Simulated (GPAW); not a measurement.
# Screening of a field by 1T-FeI2 monolayer

How does 1T-FeI2 monolayer screen a perpendicular field?

Main program and level: GPAW 26.7.0; GPAW, PAW setups; layer in a repeated cell with vacuum, relaxation of atoms and in-plane cell, in the first sound run; inputs show where later runs differ.

This is a report of a sequence of runs, with most program output left out.

**1. The structure**

The cell holds 3 atoms: 2 I and 1 Fe. Its edges and angles: a = 3.708 Å, b = 3.708 Å, c = 17.171 Å, α = 90.0°, β = 90.0°, γ = 120.0°. Vacuum lies along c.

**2. Relaxing the atoms**

The atoms are relaxed first, since the surface dipole, and with it the work function, follows the positions of the outer layers.

File run.py:

```python
import json
import numpy as np
from ase import Atoms
from ase.filters import FrechetCellFilter
from ase.optimize import BFGS
from gpaw import GPAW, PW

slab = Atoms(
    ['I', 'Fe', 'I'],
    positions=[
        [1.85398, 1.07040, 7.00000],
        [0.00000, 0.00000, 8.58553],
        [-0.00000, 2.14079, 10.17105]],
    cell=[[3.70796, 0.0, 0.0], [-1.85398, 3.21119, 0.0], [0.0, 0.0, 17.1711]],
    pbc=[True, True, True],
    magmoms=[0.0, 4.0, 0.0])

slab.calc = GPAW(mode=PW(600), xc='PBE', kpts={'size': (9, 9, 1), 'gamma': True},
                 occupations={'name': 'fermi-dirac', 'width': 0.05}, nbands='160%',
                 convergence={'density': 1e-05}, maxiter=200,
                 symmetry={'tolerance': 1e-3}, txt='slab.txt')
result = {}
# The in-plane cell is free; stress needs a cell that repeats along all three vectors
path = []
opt = BFGS(FrechetCellFilter(slab, mask=[1, 1, 0, 0, 0, 1]), maxstep=0.2)
opt.attach(lambda: path.append((slab.get_potential_energy(), slab.positions.tolist(), slab.get_forces().tolist())))
result['relaxed'] = bool(opt.run(fmax=0.02, steps=45))
result['path'] = path
result['cell'] = slab.cell.tolist()
print('in-plane lattice', slab.cell.cellpar().round(4)[[0, 1, 5]])
energy = slab.get_potential_energy()
fermi = slab.calc.get_fermi_level()
v = slab.calc.get_electrostatic_potential().mean((0, 1)) - fermi
n = slab.calc.get_pseudo_density().mean((0, 1))
L = slab.cell[2, 2]
z = np.arange(len(v)) * L / len(v)
low, high = slab.positions[:, 2].min(), slab.positions[:, 2].max()
below, above = np.interp([low - 4.8, high + 4.8], z, v)
slopes = [np.interp(x, z, np.gradient(v, z)) for x in (low - 4.8, high + 4.8)]
eps = np.array([[slab.calc.get_eigenvalues(k, s) for k in range(len(slab.calc.get_ibz_k_points()))]
                for s in range(slab.calc.get_number_of_spins())]) - fermi
top, bottom = eps[eps < 0].max(), eps[eps > 0].min()
dipole = slab.get_dipole_moment()[2]
print(f'energy {energy:.4f} eV, Fermi level {fermi:.4f} eV, dipole {dipole:.5f} e A')
print(f'potential 4.8 A off the faces, from the Fermi level: lower {below:.4f} eV, upper {above:.4f} eV')
print(f'slope of the potential there: lower {slopes[0]:.5f}, upper {slopes[1]:.5f} eV/A')
print(f'nearest levels on the mesh: {top:.4f} and {bottom:.4f} eV')
print('magnetic moment', round(slab.get_magnetic_moment(), 3))
result.update(energy=energy, fermi=fermi, dipole=dipole, below=below, above=above, slopes=slopes, edges=[top, bottom],
              z=z.tolist(), v=v.tolist(), n=n.tolist(), positions=slab.positions.tolist(),
              forces=slab.get_forces(apply_constraint=False).tolist(), moments=slab.get_magnetic_moments().tolist())
json.dump(result, open('result.json', 'w'))
```

On the command line:

```console
> OMP_NUM_THREADS=1 OPENBLAS_NUM_THREADS=1 python run.py
```

Elapsed: 15 min, on 1 thread of Arm Neoverse V1, shared host; peak memory 0.48 GiB.

This step gave:

| Item | Value |
| --- | --- |
| dipole along the normal | -5.30e-4 e·Å |
| levels nearest the Fermi level on the mesh | -0.03025, 0.01025 eV from the Fermi level |
| site moments | 0.1312, 3.312, 0.1312 μB |
| sum of the site moments | 3.574 μB |

Table of electrostatic potential energy of an electron (without an applied field's), less the Fermi level, planar mean by z:

z (Å), electrostatic potential energy of an electron (without an applied field's), less the Fermi level, planar mean (eV) and a bar from the least value:
```
      0.0        4.9 ##############################
      0.5        4.9 ##############################
      1.0        4.9 ##############################
      1.5        4.9 ##############################
      2.0        4.9 ##############################
      2.5        4.9 ##############################
      3.0        4.9 ##############################
      3.5        4.9 ##############################
      4.0        4.9 ##############################
      4.5        4.9 ##############################
      5.0        4.8 ##############################
      5.5        4.2 #############################
      6.0        1.8 #########################
      6.5       -6.7 #############
      7.0      -15.7 
      7.5       -6.7 #############
      8.0       -2.9 ###################
      8.5       -7.6 ############
      9.0       -4.3 #################
      9.5       -4.0 #################
     10.0      -13.9 ###
     10.5      -11.1 #######
     11.0       -0.2 #######################
     11.5        3.7 ############################
     12.0        4.7 ##############################
     12.5        4.9 ##############################
     13.0        4.9 ##############################
     13.5        4.9 ##############################
     14.0        4.9 ##############################
     14.5        4.9 ##############################
     15.0        4.9 ##############################
     15.5        4.9 ##############################
     16.0        4.9 ##############################
     16.5        4.9 ##############################
     17.0        4.9 ##############################
```

Pseudo valence density, planar mean against z:

| z (Å) | pseudo valence density, planar mean (e/Å³) |
| --- | --- |
| 0.00 | 0 |
| 0.53 | 0 |
| 0.88 | 0 |
| 1.40 | 0 |
| 1.75 | 8.2e-7 |
| 2.28 | 2.5e-6 |
| 2.80 | 1.3e-5 |
| 3.15 | 3.5e-5 |
| 3.68 | 1.6e-4 |
| 4.21 | 7.7e-4 |
| 4.56 | 0.00216 |
| 5.08 | 0.0103 |
| 5.43 | 0.0288 |
| 5.96 | 0.120 |
| 6.48 | 0.273 |
| 6.83 | 0.161 |
| 7.36 | 0.296 |
| 7.88 | 0.280 |
| 8.24 | 0.375 |
| 8.76 | 0.526 |
| 9.11 | 0.293 |
| 9.64 | 0.320 |
| 10.16 | 0.140 |
| 10.51 | 0.238 |
| 11.04 | 0.179 |
| 11.56 | 0.0476 |
| 11.91 | 0.0173 |
| 12.44 | 0.00363 |
| 12.79 | 0.00129 |
| 13.32 | 2.7e-4 |
| 13.84 | 5.9e-5 |
| 14.19 | 2.1e-5 |
| 14.72 | 4.8e-6 |
| 15.24 | 7.7e-7 |
| 15.59 | 0 |
| 16.12 | 0 |
| 16.47 | 0 |
| 17.00 | 0 |

Site moment by atom:

| atom | site moment (μB) |
| --- | --- |
| I1 | 0.13 |
| Fe2 | 3.31 |
| I3 | 0.13 |

The relaxation lowered the energy of the cell by 0.459 eV (energies extrapolated to zero smearing; the optimiser's log prints free energies). The largest force left on a free atom is 0.0014 eV/Å.

**3. Plane waves, PBE**

With the geometry fixed, the planar mean of the potential gives the vacuum level on each side.

This step: GPAW, PAW setups; slab in vacuum (GPAW 26.7.0).

The cell differs from the one that the last finished run ended in (c 17.171 → 17.228 Å).

run.py, as its differences from that of step 2:

```diff
@@ -3,4 +3,2 @@
 from ase import Atoms
-from ase.filters import FrechetCellFilter
-from ase.optimize import BFGS
 from gpaw import GPAW, PW
@@ -10,22 +8,15 @@
     positions=[
-        [1.85398, 1.07040, 7.00000],
-        [0.00000, 0.00000, 8.58553],
-        [-0.00000, 2.14079, 10.17105]],
-    cell=[[3.70796, 0.0, 0.0], [-1.85398, 3.21119, 0.0], [0.0, 0.0, 17.1711]],
-    pbc=[True, True, True],
+        [2.01620, 1.16406, 7.00000],
+        [0.00000, -0.00000, 8.61378],
+        [-0.00000, 2.32810, 10.22756]],
+    cell=[[4.03239, -0.0, 0.0], [-2.0162, 3.49215, 0.0], [0.0, 0.0, 17.2276]],
+    pbc=[True, True, False],
     magmoms=[0.0, 4.0, 0.0])
 
-slab.calc = GPAW(mode=PW(600), xc='PBE', kpts={'size': (9, 9, 1), 'gamma': True},
+slab.calc = GPAW(mode=PW(400), xc='PBE', kpts={'size': (9, 9, 1), 'gamma': True},
                  occupations={'name': 'fermi-dirac', 'width': 0.05}, nbands='160%',
                  convergence={'density': 1e-05}, maxiter=200,
+                 poissonsolver={'dipolelayer': 'xy'},
                  symmetry={'tolerance': 1e-3}, txt='slab.txt')
 result = {}
-# The in-plane cell is free; stress needs a cell that repeats along all three vectors
-path = []
-opt = BFGS(FrechetCellFilter(slab, mask=[1, 1, 0, 0, 0, 1]), maxstep=0.2)
-opt.attach(lambda: path.append((slab.get_potential_energy(), slab.positions.tolist(), slab.get_forces().tolist())))
-result['relaxed'] = bool(opt.run(fmax=0.02, steps=45))
-result['path'] = path
-result['cell'] = slab.cell.tolist()
-print('in-plane lattice', slab.cell.cellpar().round(4)[[0, 1, 5]])
 energy = slab.get_potential_energy()
```

Elapsed: 44 s, on 1 thread; peak memory 0.25 GiB.

This step gave:

```
dipole along the normal                    : -4.32e-4 e·Å
levels nearest the Fermi level on the mesh : -0.03021, 0.01017 eV from the Fermi level
upper work function                        : 4.942 eV
lower work function                        : 4.936 eV
site moments                               : 0.1308, 3.310, 0.1308 μB
sum of the site moments                    : 3.572 μB
```

The electrostatic potential energy of an electron (without an applied field's), less the Fermi level, planar mean by z:

| z (Å) | electrostatic potential energy of an electron (without an applied field's), less the Fermi level, planar mean (eV) |
| --- | --- |
| 0 | 4.94 |
| 1 | 4.94 |
| 2 | 4.94 |
| 3 | 4.94 |
| 4 | 4.93 |
| 5 | 4.78 |
| 6 | 2.01 |
| 7 | -15.8 |
| 8 | -2.86 |
| 9 | -4.59 |
| 10 | -13.3 |
| 11 | -0.572 |
| 12 | 4.64 |
| 13 | 4.93 |
| 14 | 4.94 |
| 15 | 4.94 |
| 16 | 4.94 |
| 17 | 4.94 |

The pseudo valence density, planar mean by z:

| z (Å) | pseudo valence density, planar mean (e/Å³) |
| --- | --- |
| 0.00 | 0 |
| 0.43 | 0 |
| 0.86 | 0 |
| 1.29 | 0 |
| 1.94 | 9.0e-7 |
| 2.37 | 3.2e-6 |
| 2.80 | 1.1e-5 |
| 3.23 | 4.0e-5 |
| 3.66 | 1.4e-4 |
| 4.09 | 5.1e-4 |
| 4.52 | 0.00180 |
| 4.95 | 0.00645 |
| 5.60 | 0.0429 |
| 6.03 | 0.134 |
| 6.46 | 0.270 |
| 6.89 | 0.151 |
| 7.32 | 0.270 |
| 7.75 | 0.298 |
| 8.18 | 0.326 |
| 8.83 | 0.490 |
| 9.26 | 0.280 |
| 9.69 | 0.320 |
| 10.12 | 0.160 |
| 10.55 | 0.242 |
| 10.98 | 0.210 |
| 11.41 | 0.0777 |
| 12.06 | 0.0122 |
| 12.49 | 0.00341 |
| 12.92 | 9.5e-4 |
| 13.35 | 2.7e-4 |
| 13.78 | 7.6e-5 |
| 14.21 | 2.2e-5 |
| 14.64 | 6.3e-6 |
| 15.07 | 2.0e-6 |
| 15.72 | 0 |
| 16.15 | 0 |
| 16.58 | 0 |
| 17.01 | 0 |

The potential is flat to 1.8e-4 eV/Å where it is read, so the vacuum is wide enough.

**4. In a field**

A uniform field along the normal polarises the slab; the atoms stay fixed, so this is the electronic response alone.

run.py, as its differences from that of step 3:

```diff
@@ -4,2 +4,3 @@
 from gpaw import GPAW, PW
+from gpaw.external import ConstantElectricField
 
@@ -19,2 +20,3 @@
                  poissonsolver={'dipolelayer': 'xy'},
+                 external=ConstantElectricField(-0.2, [0, 0, 1]),
                  symmetry={'tolerance': 1e-3}, txt='slab.txt')
```

Run time: 2.8 min. Hardware: 1 thread; peak memory 0.36 GiB.

This step gave:

```
dipole along the normal                                         : -0.08382 e·Å
levels nearest the Fermi level on the mesh                      : -0.007841, 0.02136 eV from the Fermi level
site moments                                                    : 0.1331, 3.310, 0.1283 μB
sum of the site moments                                         : 3.571 μB
potential below the slab, the applied field's own ramp left out : 4.404 eV from the Fermi level
potential above the slab, the applied field's own ramp left out : 5.481 eV from the Fermi level
```

Electrostatic potential energy of an electron (without an applied field's), less the Fermi level, planar mean against z:

| z (Å) | electrostatic potential energy of an electron (without an applied field's), less the Fermi level, planar mean (eV) |
| --- | --- |
| 0 | 4.94 |
| 1 | 4.40 |
| 2 | 4.40 |
| 3 | 4.40 |
| 4 | 4.40 |
| 5 | 4.26 |
| 6 | 1.55 |
| 7 | -16.1 |
| 8 | -2.96 |
| 9 | -4.52 |
| 10 | -13.1 |
| 11 | -0.148 |
| 12 | 5.15 |
| 13 | 5.46 |
| 14 | 5.48 |
| 15 | 5.48 |
| 16 | 5.48 |
| 17 | 5.28 |

The dipole is now -0.0838 e Å, against -4.3e-4 in the run without a field.

**5. Field on**

run.py, as its differences from that of step 4:

```diff
@@ -20,3 +20,3 @@
                  poissonsolver={'dipolelayer': 'xy'},
-                 external=ConstantElectricField(-0.2, [0, 0, 1]),
+                 external=ConstantElectricField(-0.1, [0, 0, 1]),
                  symmetry={'tolerance': 1e-3}, txt='slab.txt')
```

Wall time 2.6 min (1 thread); peak memory 0.36 GiB.

This step gave:

| Item | Value |
| --- | --- |
| dipole along the normal | -0.04191 e·Å |
| levels nearest the Fermi level on the mesh | -0.007987, 0.02142 eV from the Fermi level |
| site moments | 0.1319, 3.310, 0.1295 μB |
| potential below the slab, the applied field's own ramp left out | 4.671 eV from the Fermi level |
| potential above the slab, the applied field's own ramp left out | 5.209 eV from the Fermi level |

Electrostatic potential energy of an electron (without an applied field's), less the Fermi level, planar mean against z:

| z (Å) | electrostatic potential energy of an electron (without an applied field's), less the Fermi level, planar mean (eV) |
| --- | --- |
| 0.0 | 4.94 |
| 0.5 | 4.67 |
| 1.0 | 4.67 |
| 1.5 | 4.67 |
| 2.0 | 4.67 |
| 2.5 | 4.67 |
| 3.0 | 4.67 |
| 3.5 | 4.67 |
| 4.0 | 4.66 |
| 4.5 | 4.64 |
| 5.0 | 4.52 |
| 5.5 | 4.01 |
| 6.0 | 1.78 |
| 6.5 | -6.20 |
| 7.0 | -15.9 |
| 7.5 | -7.39 |
| 8.0 | -2.91 |
| 8.5 | -7.42 |
| 9.0 | -4.56 |
| 9.5 | -3.65 |
| 10.0 | -13.2 |
| 10.5 | -11.6 |
| 11.0 | -0.361 |
| 11.5 | 3.85 |
| 12.0 | 4.89 |
| 12.5 | 5.14 |
| 13.0 | 5.19 |
| 13.5 | 5.21 |
| 14.0 | 5.21 |
| 14.5 | 5.21 |
| 15.0 | 5.21 |
| 15.5 | 5.21 |
| 16.0 | 5.21 |
| 16.5 | 5.21 |
| 17.0 | 5.11 |

The dipole is now -0.0419 e Å, against -4.3e-4 in the run without a field.

**6. In a field**

run.py, as its differences from that of step 5:

```diff
@@ -20,3 +20,3 @@
                  poissonsolver={'dipolelayer': 'xy'},
-                 external=ConstantElectricField(-0.1, [0, 0, 1]),
+                 external=ConstantElectricField(-0.05, [0, 0, 1]),
                  symmetry={'tolerance': 1e-3}, txt='slab.txt')
```

Wall time 2.8 min (1 thread); peak memory 0.36 GiB.

**7. Field on**

run.py, as its differences from that of step 6:

```diff
@@ -20,3 +20,3 @@
                  poissonsolver={'dipolelayer': 'xy'},
-                 external=ConstantElectricField(-0.05, [0, 0, 1]),
+                 external=ConstantElectricField(0.05, [0, 0, 1]),
                  symmetry={'tolerance': 1e-3}, txt='slab.txt')
```

It took 2.7 min on 1 thread; peak memory 0.36 GiB.

**8. In a field**

run.py, as its differences from that of step 7:

```diff
@@ -20,3 +20,3 @@
                  poissonsolver={'dipolelayer': 'xy'},
-                 external=ConstantElectricField(0.05, [0, 0, 1]),
+                 external=ConstantElectricField(0.1, [0, 0, 1]),
                  symmetry={'tolerance': 1e-3}, txt='slab.txt')
```

Elapsed: 2.6 min, on 1 thread; peak memory 0.36 GiB.

The dipole is now 0.0419 e Å, against -4.3e-4 in the run without a field.

**9. In a field**

run.py, as its differences from that of step 8:

```diff
@@ -20,3 +20,3 @@
                  poissonsolver={'dipolelayer': 'xy'},
-                 external=ConstantElectricField(0.1, [0, 0, 1]),
+                 external=ConstantElectricField(0.2, [0, 0, 1]),
                  symmetry={'tolerance': 1e-3}, txt='slab.txt')
```

The job ended after 2.7 min (1 thread; peak memory 0.36 GiB).

Table of electrostatic potential energy of an electron (without an applied field's), less the Fermi level, planar mean by z:

| z (Å) | electrostatic potential energy of an electron (without an applied field's), less the Fermi level, planar mean (eV) |
| --- | --- |
| 0.0 | 4.94 |
| 0.5 | 5.48 |
| 1.0 | 5.48 |
| 1.5 | 5.48 |
| 2.0 | 5.48 |
| 2.5 | 5.48 |
| 3.0 | 5.48 |
| 3.5 | 5.48 |
| 4.0 | 5.47 |
| 4.5 | 5.44 |
| 5.0 | 5.31 |
| 5.5 | 4.77 |
| 6.0 | 2.47 |
| 6.5 | -5.63 |
| 7.0 | -15.5 |
| 7.5 | -7.09 |
| 8.0 | -2.75 |
| 8.5 | -7.40 |
| 9.0 | -4.65 |
| 9.5 | -3.88 |
| 10.0 | -13.6 |
| 10.5 | -12.1 |
| 11.0 | -1.00 |
| 11.5 | 3.12 |
| 12.0 | 4.12 |
| 12.5 | 4.34 |
| 13.0 | 4.39 |
| 13.5 | 4.40 |
| 14.0 | 4.40 |
| 14.5 | 4.40 |
| 15.0 | 4.40 |
| 15.5 | 4.40 |
| 16.0 | 4.40 |
| 16.5 | 4.40 |
| 17.0 | 4.60 |

The dipole is now 0.0838 e Å, against -4.3e-4 in the run without a field.

**10. Field on**

run.py, as its differences from that of step 9:

```diff
@@ -20,3 +20,3 @@
                  poissonsolver={'dipolelayer': 'xy'},
-                 external=ConstantElectricField(0.2, [0, 0, 1]),
+                 external=ConstantElectricField(0.3, [0, 0, 1]),
                  symmetry={'tolerance': 1e-3}, txt='slab.txt')
```

Wall time 2.7 min (1 thread); peak memory 0.36 GiB.

Electrostatic potential energy of an electron (without an applied field's), less the Fermi level, planar mean against z:

| z (Å) | electrostatic potential energy of an electron (without an applied field's), less the Fermi level, planar mean (eV) |
| --- | --- |
| 0.0 | 4.95 |
| 0.5 | 5.75 |
| 1.0 | 5.75 |
| 1.5 | 5.75 |
| 2.0 | 5.75 |
| 2.5 | 5.75 |
| 3.0 | 5.75 |
| 3.5 | 5.75 |
| 4.0 | 5.74 |
| 4.5 | 5.71 |
| 5.0 | 5.58 |
| 5.5 | 5.02 |
| 6.0 | 2.70 |
| 6.5 | -5.43 |
| 7.0 | -15.3 |
| 7.5 | -6.99 |
| 8.0 | -2.70 |
| 8.5 | -7.39 |
| 9.0 | -4.69 |
| 9.5 | -3.96 |
| 10.0 | -13.7 |
| 10.5 | -12.3 |
| 11.0 | -1.21 |
| 11.5 | 2.88 |
| 12.0 | 3.86 |
| 12.5 | 4.08 |
| 13.0 | 4.12 |
| 13.5 | 4.13 |
| 14.0 | 4.14 |
| 14.5 | 4.14 |
| 15.0 | 4.14 |
| 15.5 | 4.14 |
| 16.0 | 4.14 |
| 16.5 | 4.14 |
| 17.0 | 4.43 |

The dipole is now 0.126 e Å, against -4.3e-4 in the run without a field.

**11. The series**

The members are put on one axis.

This step: induced dipole against applied field (GPAW 26.7.0).

Dipole along the normal against field:

| field (V/Å) | dipole along the normal (e·Å) |
| --- | --- |
| -0.200 | -0.0838 |
| -0.100 | -0.0419 |
| -0.050 | -0.0210 |
| 0.000 | -4.3e-4 |
| 0.050 | 0.0210 |
| 0.100 | 0.0419 |
| 0.200 | 0.0838 |
| 0.300 | 0.126 |

**12. Outcome**

```json
{
 "work function, upper and lower face": "4.942 and 4.936 eV",
 "dipole along the normal": "-4.3e-4 e Å",
 "induced dipole per field": "0.419 e Å per V/Å",
 "out-of-plane polarisability per area, α/(ε0 A)": "5.39 Å"
}
```

In words: The field induces 0.419 e Å per V/Å, a polarisable thickness α/(ε0 A) of 5.39 Å beside 3.23 Å between the outermost nuclei. A perfect conductor would give the distance between its two image planes; a dielectric of thickness t gives t(1 - 1/ε). The induced dipole is linear in the field over this range. The starting lattice was a guess from atomic radii; the relaxation moved it by 9 %. The small printed dipole stands for a step of 5.5 meV from the lower to the upper face, and the probes find 6.3 meV; values this small are near the numerical noise of both. One magnetic start was tried; another order may lie lower. The layer's cell and atoms come from the relaxation; spin-orbit coupling and temperature are left out.

[Logs are printed without paths, hosts, clocks, repeated set-up lines and the standing remarks that a program may print on its own settings, such as how far it seeks lower states.]

[Hosts, paths, dates, database ids (printed as entryN), source tags and the programs' standing remarks are cut or masked in the printed files.]
